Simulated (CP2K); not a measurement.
Two runs for the F K edge of silicon tetrafluoride. Run A: CP2K XAS_TDP, all-electron GAPW, PBEh(45%), aug-pc-1, TDA, no relativity. Run B differs in one setting.

First lines with a strength over 0.0015. A:

```
                      atom  energy (eV)  states  strength, one atom
F1 (bonded to Si), 4 alike       682.69       1              0.0111
                                 684.72       1              0.0126
                                 684.79       1              0.0121
                                 685.18       1              0.0054
                                 686.02       1              0.0115
```

B:

```
                      atom  energy (eV)  states  strength, one atom
F1 (bonded to Si), 4 alike       685.69       1              0.0108
                                 687.72       1              0.0143
                                 687.79       1              0.0138
                                 688.21       1              0.0085
                                 689.13       1              0.0104
```

**Question.** Which was it: GW2X switched on, scalar relativity switched on, the basis, the functional?

The functional (functional from PBEh(45%) to BHandHLYP; the lines alone don't name the new value). A functional moves all lines by electronvolts and changes their spacings and strengths. Against PBEh(45%) in aug-pc-1, the leading line moves by +3.00 eV, to 685.69 eV.

Wall times of the underlying runs (CP2K, core-level spectrum, F4Si, 5 atoms, basis aug-pc-1), all on 2 threads of Arm Neoverse V1, shared host:

| level | wall time |
| --- | --- |
| PBEh(45%), all-electron | 25 s |
| BHandHLYP, all-electron | 27 s |

[Banner, clock and machine lines of the logs are left out without a mark of their own.]

[Logs are printed without paths, hosts, clocks, repeated set-up lines and the standing remarks that a program may print on its own settings, such as how far it seeks lower states.]

[Hosts, paths, dates, database ids (printed as entryN), source tags and the programs' standing remarks are cut or masked in the printed files.]
